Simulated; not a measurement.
# Ag/LiH/TiAl: conductance against the thickness of the layer, part 4 of 6

Aim: the conductance of Ag/LiH/TiAl junctions as the barrier thickens. The lower electrode is Ag fcc(001), the upper one TiAl L1_0(001); the barrier is LiH rock salt(001) (non-polar). In the first transport cell, after relaxation, the nearest pair of electrode and barrier is Ag–Li at 3.12 Å, along the normal, at the lower face and Ti–H at 1.97 Å, along the normal, at the upper one. All share a net of side 2.934 Å, which strains the lower electrode by +0.0 %, the upper one by +4.0 % and the barrier by +3.5 %, against typed lattice constants near PBE's. The first steps treat the bulk electrodes alone.

PBE DFT, plane waves, PAW files (the session's first sound run).

So far, transmission at the Fermi level (a spin, zone mean): step 5 (transmission over a wide range of energy) 3.2e-4. Also channels of the lower lead: step 5 0.924.

## Step 6: Conductance, atomic planes in the barrier 2, gap between the electrodes 7.3 Å

Level of this step: PBE DFT, plane waves, PAW files; ballistic transmission by layer matching between semi-infinite leads.

System of this step: Ag/LiH/TiAl. The cell holds 27 atoms: 8 Ag, 2 H, 2 Li, 8 Ti and 7 Al. Its edges and angles: a = 2.934 Å, b = 2.934 Å, c = 62.923 Å, α = 90.0°, β = 90.0°, γ = 90.0°. Regions: left electrode, 8 atoms (8 Ag); barrier, 4 atoms (2 H and 2 Li); right electrode, 15 atoms (8 Ti and 7 Al). Vacuum lies along c.

The conductance needs T(E) within ten thermal energies of the Fermi level, on steps under 1.5 kT, and a finer mesh (24×24), since the current can rest on few wavevectors.

Input file input.yaml:

```yaml
crystal:
  lattice:
    - [2.934, 0.0, 0.0]
    - [0.0, 2.934, 0.0]
    - [0.0, 0.0, 62.9233394955]
  atoms:
    - { symbol: Ag, position: [0.5, 0.5, 0.1112464795] }
    - { symbol: Ag, position: [0.0, 0.0, 0.1440749332] }
    - { symbol: Ag, position: [0.5, 0.5, 0.1769033869] }
    - { symbol: Ag, position: [0.0, 0.0, 0.2097318405] }
    - { symbol: Ag, position: [0.5, 0.5, 0.2425602942] }
    - { symbol: Ag, position: [0.0, 0.0, 0.2753887478] }
    - { symbol: Ag, position: [0.5, 0.5, 0.3082172015] }
    - { symbol: Ag, position: [0.0, 0.0, 0.340552849] }
    - { symbol: H, position: [0.5, 0.5, 0.3923984375] }
    - { symbol: Li, position: [0.0, 0.0, 0.3901371213] }
    - { symbol: H, position: [0.0, 0.0, 0.425277363] }
    - { symbol: Li, position: [0.5, 0.5, 0.4220978117] }
    - { symbol: Ti, position: [0.0, 0.0, 0.4566057113] }
    - { symbol: Al, position: [0.5, 0.5, 0.4862867183] }
    - { symbol: Ti, position: [0.0, 0.0, 0.517245703] }
    - { symbol: Al, position: [0.5, 0.5, 0.5482046878] }
    - { symbol: Ti, position: [0.0, 0.0, 0.5791636726] }
    - { symbol: Al, position: [0.5, 0.5, 0.6101226574] }
    - { symbol: Ti, position: [0.0, 0.0, 0.6410816422] }
    - { symbol: Al, position: [0.5, 0.5, 0.672040627] }
    - { symbol: Ti, position: [0.0, 0.0, 0.7029996118] }
    - { symbol: Al, position: [0.5, 0.5, 0.7339585965] }
    - { symbol: Ti, position: [0.0, 0.0, 0.7649175813] }
    - { symbol: Al, position: [0.5, 0.5, 0.7958765661] }
    - { symbol: Ti, position: [0.0, 0.0, 0.8268355509] }
    - { symbol: Al, position: [0.5, 0.5, 0.8577945357] }
    - { symbol: Ti, position: [0.0, 0.0, 0.8887535205] }
kpoints:
  mp_grid: { grid: [10, 10, 1] }
scf:
  occupations: { method: fermi_dirac, width: 0.1 }
  max_iter: 150
hamiltonian:
  xc: pbe
output:
  transmission:
    kmesh: [24, 24]
    e_range: [-0.26, 0.27]
    de: 0.0375
    leads: [[3, 4], [19, 21]]
```

Started as:

```console
$ dft run input.yaml --threads 4 --pin off --max-ram 12288MiB --backend cpu --events-out ev --progress --plain --runs-dir out
```

Numbers of over 12 decimals in the logs are rounded to 6 here.

The log of the run:

```text
[...]
Crystal: 27 atoms, lattice volume = 541.667 Å³
Basis set: ecut = 420 eV, 10391 PW (Γ)
Bands: 167, of which v1, the nominal top of the filled ones, is band 139 counted from 1 (138 counted from 0)
Symmetry: 8 space group operations
[...]
k-points: 21 of 100
[...]
SCF iter   1: F=—  HF=-84930.194470 eV  |F-HF|=—  |Δ(HF+E_count)|=         —  Δρ=7.13e-3  dr2=1.20e1  ethr=1.77e-3  ⟨swp⟩=8.6  Hψ=14493  notcnv=0  defer=1
[...]
SCF iter  10: F=-84930.138535 eV  HF=-84930.138535 eV  |F-HF|=3.21e-8  |Δ(HF+E_count)|=   4.16e-8  Δρ=1.88e-6  dr2=5.21e-8  ethr=3.61e-11  ⟨swp⟩=7.4  Hψ=10630  notcnv=0
SCF 1 converged in 10 iterations: F = -84930.138535 eV  dr2 = 5.21e-8
[...]
transmission: 404 of 4004 steps passed
transmission: 808 of 4004 steps passed
[...]
transmission: 4004 of 4004 steps passed
SCF converged after 10 iterations
Free energy (F): -84930.138535 eV
[...]
Internal energy: -84929.466533 eV  (E = F + TS)
E sigma→0 (E₀):  -84929.802534 eV
Entropy (-TS):   -0.672002 eV (-24.889 meV/atom)
Fermi energy:    8.668100 eV
[...]
--- Band table (eV; the first three rows and the last of 21) ---
  k-point 0: bands = [... 135 lower, 8.0322, 8.0348, 8.0525, 8.6859, 9.1260, 9.1708, 9.2460, 9.3879, ... 24 higher]
  k-point 1: bands = [... 135 lower, 8.1161, 8.1373, 8.3683, 8.6717, 8.8221, 8.9580, 9.1166, 9.2741, ... 24 higher]
  k-point 2: bands = [... 135 lower, 8.2756, 8.3099, 8.3335, 8.4654, 8.5458, 8.6108, 8.7096, 8.7705, ... 24 higher]
  k-point 20: bands = [... 135 lower, 8.7924, 8.7924, 8.8535, 9.2425, 9.2425, 9.3006, 9.7438, 9.7438, ... 24 higher]
--- Transmission ---
  basis      : 69 plane waves across, 44 finite elements along
  points     : 91, standing for a mesh of 24 x 24
  filling    : by the input's occupations and mesh, since the crystals that have channels conduct as metals do. If one of these is a semiconductor, that mesh has misplaced its level
[...]
filled         : 46.0 meV under the level at which it is neutral
    channels       : 9.322917e-1 a spin
    conductance    : 8.3645e14 S/m² at 300 K; may be off by some 0.0 % by where its bands' edges are placed, 4.2 % from the k-mesh, 0.2 % from the distance to neutral
    slowest decay  : 0.0976 /Å at (0.4167, 0.4167)
[...]
filled         : 15.0 meV over the level at which it is neutral
    channels       : 8.177083e-1 a spin
[...]
slowest decay  : 0.0485 /Å at (0.4167, 0.2083)
  junction   : crystal 0 to crystal 1, 13.53 to 42.01 Å
    transmission   : 5.758296e-3 a spin
    conductance    : 5.4089e12 S/m² at 300 K (4.9075e12 on every other point, 5.4254e12 on every other energy)
    error estimate : 0.3 % from the energy spacing and 0.3 % from band edges of the leads and from resonances (wavevectors taken as independent; lower de), 16.5 % from the k-mesh, 80.6 % from the steps of its leads' Hamiltonians or their offsets (lay more layers), 9.0 % from the distance to neutral
    resistance     : 1.8360e-1 Ω µm² beyond half of each lead's own
```

Run time: 2.5 min. Hardware: 4 threads of Arm Neoverse V2, shared host; peak memory 2.8 GiB; 9.3 min of CPU time.

This step gave:

```
free energy                                         : -84930.1385 eV
Fermi energy                                        : 8.668 eV
transmission at the Fermi level (a spin, zone mean) : 0.005758
channels of the lower lead                          : 0.9323
channels of the upper lead                          : 0.8177
potential step in the lower lead                    : 7.9 meV
ballistic conductance of the lower lead             : 8.36e14 S/m²
ballistic conductance of the upper lead             : 7.37e14 S/m²
junction conductance                                : 5.41e12 S/m²
error estimates by source, in the log's order       : 0.3, 0.3, 16.5, 80.6, 9 %
resistance-area product beyond the leads            : 0.1836 Ω um²
```

One spin. Table of transmission, zone mean by energy, zero at the Fermi level:

```
energy (eV)  transmission, zone mean
     -0.260                  0.00507
     -0.223                  0.00543
     -0.185                  0.00529
     -0.147                  0.00547
     -0.110                  0.00519
     -0.072                  0.00513
     -0.035                  0.00578
      0.003                  0.00576
      0.040                  0.00647
      0.077                  0.00685
      0.115                  0.00828
      0.152                  0.00852
      0.190                  0.00868
      0.228                  0.00791
      0.265                  0.00880
```

One spin. Open channels, zone mean against energy, zero at the Fermi level:

```
energy (eV)  lower lead  upper lead
     -0.260       0.905       0.832
     -0.223       0.918       0.856
     -0.185       0.918       0.835
     -0.147       0.905       0.821
     -0.110       0.905       0.807
     -0.072       0.918       0.811
     -0.035       0.932       0.825
      0.003       0.932       0.818
      0.040       0.932       0.839
      0.077       0.932       0.804
      0.115       0.939       0.839
      0.152       0.925       0.811
      0.190       0.939       0.804
      0.228       0.946       0.748
      0.265       0.960       0.720
```

Transmission over k1 and k2. At 0.0025 eV from the Fermi level.

Ten even steps from '_' (0.0000) to '@' (0.0566):
```
________________________________________________
________________________________________________
________________..______________..______________
__________..______..__________..______..________
________..----::==##__________##==::----..______
__________--++++##@@__________@@##++++--________
__________::++==------::..::------==++::________
______..__==##--....__________....--##==__..____
________..##@@--..______________..--@@##..______
______________--__________________--____________
______________::__________________::____________
______________..__________________..____________
______________::__________________::____________
______________--__________________--____________
________..##@@--..______________..--@@##..______
______..__==##--....__________....--##==__..____
__________::++==------::..::------==++::________
__________--++++##@@__________@@##++++--________
________..----::==##__________##==::----..______
__________..______..__________..______..________
________________..______________..______________
________________________________________________
________________________________________________
________________________________________________
```
Columns: k1 (b1) from -0.5 to 0.458; rows upwards: k2 (b2) from -0.5 to 0.458.

G = 5.4e12 S/m² (1/G = 0.185 Ω µm²). The largest error estimate is 81 %, from the leads' potential steps. In the worse lead the potential repeats within 7.9 meV, which the program lets pass, though it still puts 81 % of error on the junction's conductance through them. By hand, Landauer's formula with T at one energy: G = (e²/h) ΣT / A = 3.874e-5 S × 0.0115 / 8.608 Å² = 5.2e12 S/m², with T summed over both spins. The printed value averages T over the Fermi window and is 1.0 times this.

## Step 7: Conductance, atomic planes in the barrier 3, gap between the electrodes 9.31 Å

System of this step: Ag/LiH/TiAl. The cell holds 29 atoms: 8 Ag, 3 H, 3 Li, 8 Ti and 7 Al. Its edges and angles: a = 2.934 Å, b = 2.934 Å, c = 64.931 Å, α = 90.0°, β = 90.0°, γ = 90.0°. Regions: left electrode, 8 atoms (8 Ag); barrier, 6 atoms (3 H and 3 Li); right electrode, 15 atoms (8 Ti and 7 Al). Vacuum lies along c.

Barrier layers are added or taken out in the middle, and the relaxed faces stay.

Input file input.yaml:

```yaml
crystal:
  lattice:
    - [2.934, 0.0, 0.0]
    - [0.0, 2.934, 0.0]
    - [0.0, 0.0, 64.931359202]
  atoms:
    - { symbol: Ag, position: [0.5, 0.5, 0.1078061523] }
    - { symbol: Ag, position: [0.0, 0.0, 0.1396193772] }
    - { symbol: Ag, position: [0.5, 0.5, 0.1714326021] }
    - { symbol: Ag, position: [0.0, 0.0, 0.2032458271] }
    - { symbol: Ag, position: [0.5, 0.5, 0.235059052] }
    - { symbol: Ag, position: [0.0, 0.0, 0.2668722769] }
    - { symbol: Ag, position: [0.5, 0.5, 0.2986855018] }
    - { symbol: Ag, position: [0.0, 0.0, 0.3300211608] }
    - { symbol: H, position: [0.5, 0.5, 0.3802634105] }
    - { symbol: Li, position: [0.0, 0.0, 0.3780720261] }
    - { symbol: H, position: [0.0, 0.0, 0.4110012003] }
    - { symbol: Li, position: [0.5, 0.5, 0.4088651976] }
    - { symbol: H, position: [0.5, 0.5, 0.4430508147] }
    - { symbol: Li, position: [0.0, 0.0, 0.4399695919] }
    - { symbol: Ti, position: [0.5, 0.5, 0.4734103255] }
    - { symbol: Al, position: [0.0, 0.0, 0.5021734393] }
    - { symbol: Ti, position: [0.5, 0.5, 0.5321750092] }
    - { symbol: Al, position: [0.0, 0.0, 0.5621765791] }
    - { symbol: Ti, position: [0.5, 0.5, 0.592178149] }
    - { symbol: Al, position: [0.0, 0.0, 0.6221797188] }
    - { symbol: Ti, position: [0.5, 0.5, 0.6521812887] }
    - { symbol: Al, position: [0.0, 0.0, 0.6821828586] }
    - { symbol: Ti, position: [0.5, 0.5, 0.7121844285] }
    - { symbol: Al, position: [0.0, 0.0, 0.7421859983] }
    - { symbol: Ti, position: [0.5, 0.5, 0.7721875682] }
    - { symbol: Al, position: [0.0, 0.0, 0.8021891381] }
    - { symbol: Ti, position: [0.5, 0.5, 0.8321907079] }
    - { symbol: Al, position: [0.0, 0.0, 0.8621922778] }
    - { symbol: Ti, position: [0.5, 0.5, 0.8921938477] }
kpoints:
  mp_grid: { grid: [10, 10, 1] }
scf:
  occupations: { method: fermi_dirac, width: 0.1 }
  max_iter: 150
hamiltonian:
  xc: pbe
output:
  transmission:
    kmesh: [24, 24]
    e_range: [-0.26, 0.27]
    de: 0.0375
    leads: [[3, 4], [21, 23]]
```

The log of the run:

```text
[...]
Crystal: 29 atoms, lattice volume = 558.952 Å³
Basis set: ecut = 420 eV, 10709 PW (Γ)
Bands: 170, of which v1, the nominal top of the filled ones, is band 141 counted from 1 (140 counted from 0)
Symmetry: 8 space group operations
[...]
k-points: 21 of 100
[...]
SCF iter   1: F=—  HF=-85151.562360 eV  |F-HF|=—  |Δ(HF+E_count)|=         —  Δρ=7.10e-3  dr2=1.79e1  ethr=1.77e-3  ⟨swp⟩=8.6  Hψ=14590  notcnv=0  defer=1
[...]
SCF iter  11: F=-85151.489503 eV  HF=-85151.489503 eV  |F-HF|=4.90e-9  |Δ(HF+E_count)|=   3.80e-8  Δρ=8.51e-7  dr2=1.29e-8  ethr=3.56e-11  ⟨swp⟩=5.5  Hψ=10281  notcnv=0
SCF 1 converged in 11 iterations: F = -85151.489503 eV  dr2 = 1.29e-8
[...]
transmission: 422 of 4186 steps passed
transmission: 844 of 4186 steps passed
[...]
transmission: 4186 of 4186 steps passed
SCF converged after 11 iterations
Free energy (F): -85151.489503 eV
[...]
Internal energy: -85150.817445 eV  (E = F + TS)
E sigma→0 (E₀):  -85151.153474 eV
Entropy (-TS):   -0.672057 eV (-23.174 meV/atom)
Fermi energy:    8.470826 eV
[...]
--- Band table (eV; the first three rows and the last of 21) ---
  k-point 0: bands = [... 137 lower, 7.8377, 7.8554, 7.8732, 8.4886, 8.9289, 9.0167, 9.0489, 9.1904, ... 25 higher]
  k-point 1: bands = [... 137 lower, 7.9190, 7.9402, 8.2095, 8.4744, 8.6248, 8.7607, 8.9191, 9.0764, ... 25 higher]
  k-point 2: bands = [... 137 lower, 8.0784, 8.1126, 8.1363, 8.2679, 8.3485, 8.4133, 8.5121, 8.5732, ... 25 higher]
  k-point 20: bands = [... 137 lower, 8.5873, 8.5873, 8.6549, 9.0315, 9.0315, 9.1017, 9.5133, 9.5133, ... 25 higher]
--- Transmission ---
  basis      : 69 plane waves across, 46 finite elements along
  points     : 91, standing for a mesh of 24 x 24
[...]
filled         : 44.6 meV under the level at which it is neutral
    channels       : 9.322917e-1 a spin
[...]
slowest decay  : 0.0970 /Å at (0.4167, 0.4167)
[...]
filled         : 15.0 meV over the level at which it is neutral
    channels       : 8.177083e-1 a spin
[...]
slowest decay  : 0.0485 /Å at (0.4167, 0.2083)
  junction   : crystal 0 to crystal 1, 13.53 to 44.02 Å
    transmission   : 1.483145e-3 a spin
[...]
resistance     : 7.1794e-1 Ω µm² beyond half of each lead's own
```

The job ended after 2.7 min (4 threads; peak memory 2.9 GiB).

Numbers from this step:

```
free energy                                         : -85151.4895 eV
Fermi energy                                        : 8.471 eV
transmission at the Fermi level (a spin, zone mean) : 0.001483
potential step in the lower lead                    : 8.1 meV
ballistic conductance of the lower lead             : 8.37e14 S/m²
junction conductance                                : 1.39e12 S/m²
error estimates by source, in the log's order       : 0.1, 1.9, 17.2, 19.3, 10 %
resistance-area product beyond the leads            : 0.7179 Ω um²
```

One spin. The transmission, zone mean by energy, zero at the Fermi level:

```
energy (eV)  transmission, zone mean
     -0.260                  0.00108
     -0.223                  0.00123
     -0.185                  0.00122
     -0.147                  0.00132
     -0.110                  0.00129
     -0.072                  0.00127
     -0.035                  0.00146
      0.003                  0.00148
      0.040                  0.00170
      0.077                  0.00179
      0.115                  0.00216
      0.152                  0.00220
      0.190                  0.00231
      0.228                  0.00213
      0.265                  0.00248
```

One spin. Open channels, zone mean against energy, zero at the Fermi level:

(Unchanged from step 6.)

Transmission over k1 and k2. At 0.0025 eV from the Fermi level; zeros and values more than six decades under the largest are shown at that floor.

log10 of the mean of each cell; the least values stand at a floor. Values, 12 rows by 16 columns:
```
-7.8 -7.8 -5.1 -4.5 -4.4 -4.0 -7.8 -7.8 -7.8 -7.8 -4.3 -4.2 -4.3 -4.8 -5.1 -7.8
-6.3 -5.1 -3.6 -3.3 -3.8 -3.4 -3.4 -7.8 -7.8 -7.8 -3.3 -3.6 -3.5 -3.3 -4.0 -5.3
-5.6 -4.2 -3.6 -2.6 -2.2 -2.1 -2.1 -7.8 -7.8 -7.8 -2.0 -2.2 -2.3 -2.8 -4.2 -4.4
-5.2 -4.0 -3.4 -2.6 -2.0 -2.2 -2.3 -2.5 -2.6 -2.5 -2.3 -2.2 -2.1 -2.9 -3.4 -4.2
-3.9 -7.8 -3.7 -2.6 -2.1 -2.4 -3.3 -4.1 -4.6 -3.9 -3.0 -2.3 -2.2 -2.8 -7.8 -7.8
-7.8 -7.8 -7.8 -7.8 -2.8 -2.7 -4.4 -7.8 -7.8 -7.8 -3.6 -2.5 -7.8 -7.8 -7.8 -7.8
-7.8 -7.8 -7.8 -7.8 -2.7 -2.6 -3.9 -7.8 -7.8 -7.8 -3.3 -2.4 -7.8 -7.8 -7.8 -7.8
-3.9 -4.0 -3.3 -2.4 -1.9 -2.3 -2.8 -3.2 -3.5 -3.1 -2.7 -2.2 -1.9 -2.6 -3.4 -4.3
-5.2 -4.4 -3.8 -2.6 -2.1 -2.0 -2.0 -2.6 -2.7 -2.5 -2.0 -2.1 -2.2 -2.9 -3.9 -4.7
-5.5 -4.5 -3.4 -2.7 -2.7 -2.7 -2.5 -7.8 -7.8 -7.8 -2.4 -2.7 -2.7 -2.8 -4.2 -4.7
-7.8 -5.1 -4.1 -4.3 -4.0 -3.4 -7.8 -7.8 -7.8 -7.8 -3.7 -3.6 -4.1 -4.2 -4.2 -5.4
-7.8 -7.8 -6.3 -5.3 -5.4 -5.3 -3.9 -7.8 -7.8 -7.8 -3.9 -5.1 -5.6 -5.5 -7.8 -7.8
```
Columns: k1 (b1) from -0.5 to 0.458; rows upwards: k2 (b2) from -0.5 to 0.458.

G = 1.4e12 S/m² (1/G = 0.719 Ω µm²), 0.26 times the step before of this kind. The largest error estimate is 19 %, from the leads' potential steps. In the worse lead the potential repeats within 8.1 meV, which the program lets pass, though it still puts 19 % of error on the junction's conductance through them.

## Step 8: Conductance on a fine mesh, 31 atoms

System of this step: Ag/LiH/TiAl. The cell holds 31 atoms: 8 Ag, 4 H, 4 Li, 8 Ti and 7 Al. Cell: a = 2.934 Å, b = 2.934 Å, c = 66.939 Å, α = 90.0°, β = 90.0°, γ = 90.0°. Regions: left electrode, 8 atoms (8 Ag); barrier, 8 atoms (4 H and 4 Li); right electrode, 15 atoms (8 Ti and 7 Al). Vacuum lies along c.

Barrier layers are added or taken out in the middle, and the relaxed faces stay.

Input file input.yaml:

```yaml
crystal:
  lattice:
    - [2.934, 0.0, 0.0]
    - [0.0, 2.934, 0.0]
    - [0.0, 0.0, 66.9393789085]
  atoms:
    - { symbol: Ag, position: [0.5, 0.5, 0.1045722281] }
    - { symbol: Ag, position: [0.0, 0.0, 0.1354311331] }
    - { symbol: Ag, position: [0.5, 0.5, 0.1662900381] }
    - { symbol: Ag, position: [0.0, 0.0, 0.1971489431] }
    - { symbol: Ag, position: [0.5, 0.5, 0.2280078481] }
    - { symbol: Ag, position: [0.0, 0.0, 0.2588667531] }
    - { symbol: Ag, position: [0.5, 0.5, 0.2897256581] }
    - { symbol: Ag, position: [0.0, 0.0, 0.320121323] }
    - { symbol: H, position: [0.5, 0.5, 0.3688564265] }
    - { symbol: Li, position: [0.0, 0.0, 0.3667307784] }
    - { symbol: H, position: [0.0, 0.0, 0.3986155014] }
    - { symbol: Li, position: [0.5, 0.5, 0.3966568846] }
    - { symbol: H, position: [0.5, 0.5, 0.4286697418] }
    - { symbol: Li, position: [0.0, 0.0, 0.4265978141] }
    - { symbol: H, position: [0.0, 0.0, 0.4597579452] }
    - { symbol: Li, position: [0.5, 0.5, 0.4567691517] }
    - { symbol: Ti, position: [0.0, 0.0, 0.489206744] }
    - { symbol: Al, position: [0.5, 0.5, 0.5171070339] }
    - { symbol: Ti, position: [0.0, 0.0, 0.5462086291] }
    - { symbol: Al, position: [0.5, 0.5, 0.5753102244] }
    - { symbol: Ti, position: [0.0, 0.0, 0.6044118196] }
    - { symbol: Al, position: [0.5, 0.5, 0.6335134148] }
    - { symbol: Ti, position: [0.0, 0.0, 0.6626150101] }
    - { symbol: Al, position: [0.5, 0.5, 0.6917166053] }
    - { symbol: Ti, position: [0.0, 0.0, 0.7208182005] }
    - { symbol: Al, position: [0.5, 0.5, 0.7499197957] }
    - { symbol: Ti, position: [0.0, 0.0, 0.779021391] }
    - { symbol: Al, position: [0.5, 0.5, 0.8081229862] }
    - { symbol: Ti, position: [0.0, 0.0, 0.8372245814] }
    - { symbol: Al, position: [0.5, 0.5, 0.8663261767] }
    - { symbol: Ti, position: [0.0, 0.0, 0.8954277719] }
kpoints:
  mp_grid: { grid: [10, 10, 1] }
scf:
  occupations: { method: fermi_dirac, width: 0.1 }
  max_iter: 150
hamiltonian:
  xc: pbe
output:
  transmission:
    kmesh: [24, 24]
    e_range: [-0.26, 0.27]
    de: 0.0375
    leads: [[3, 4], [23, 25]]
```

The log of the run:

```text
[...]
Crystal: 31 atoms, lattice volume = 576.238 Å³
Basis set: ecut = 420 eV, 11051 PW (Γ)
Bands: 174, of which v1, the nominal top of the filled ones, is band 143 counted from 1 (142 counted from 0)
Symmetry: 8 space group operations
[...]
k-points: 21 of 100
[...]
channels       : 9.322917e-1 a spin
[...]
slowest decay  : 0.0967 /Å at (0.4167, 0.4167)
[...]
filled         : 15.0 meV over the level at which it is neutral
    channels       : 8.177083e-1 a spin
[...]
slowest decay  : 0.0485 /Å at (0.4167, 0.2083)
  junction   : crystal 0 to crystal 1, 13.53 to 46.03 Å
    transmission   : 4.138731e-4 a spin
[...]
resistance     : 2.5825e0 Ω µm² beyond half of each lead's own
[key lines of the parts left out:]
SCF converged after 11 iterations
Free energy (F): -85372.846398 eV
Fermi energy:    8.286113 eV
```

Run time: 2.8 min. Hardware: 4 threads; peak memory 3 GiB; 10 min of CPU time.

G = 3.9e11 S/m² (1/G = 2.58 Ω µm²), 0.28 times the step before of this kind. The largest error estimate is 20 %, from the mesh across the current. In the worse lead the potential repeats within 8.2 meV, which the program lets pass, though it still puts 9 % of error on the junction's conductance through them.

(Continued in part 5 of 6.)

[Logs are printed without paths, hosts, clocks, repeated set-up lines and the standing remarks that a program may print on its own settings, such as how far it seeks lower states.]

[Hosts, paths, dates, database ids (printed as entryN), source tags and the programs' standing remarks are cut or masked in the printed files.]
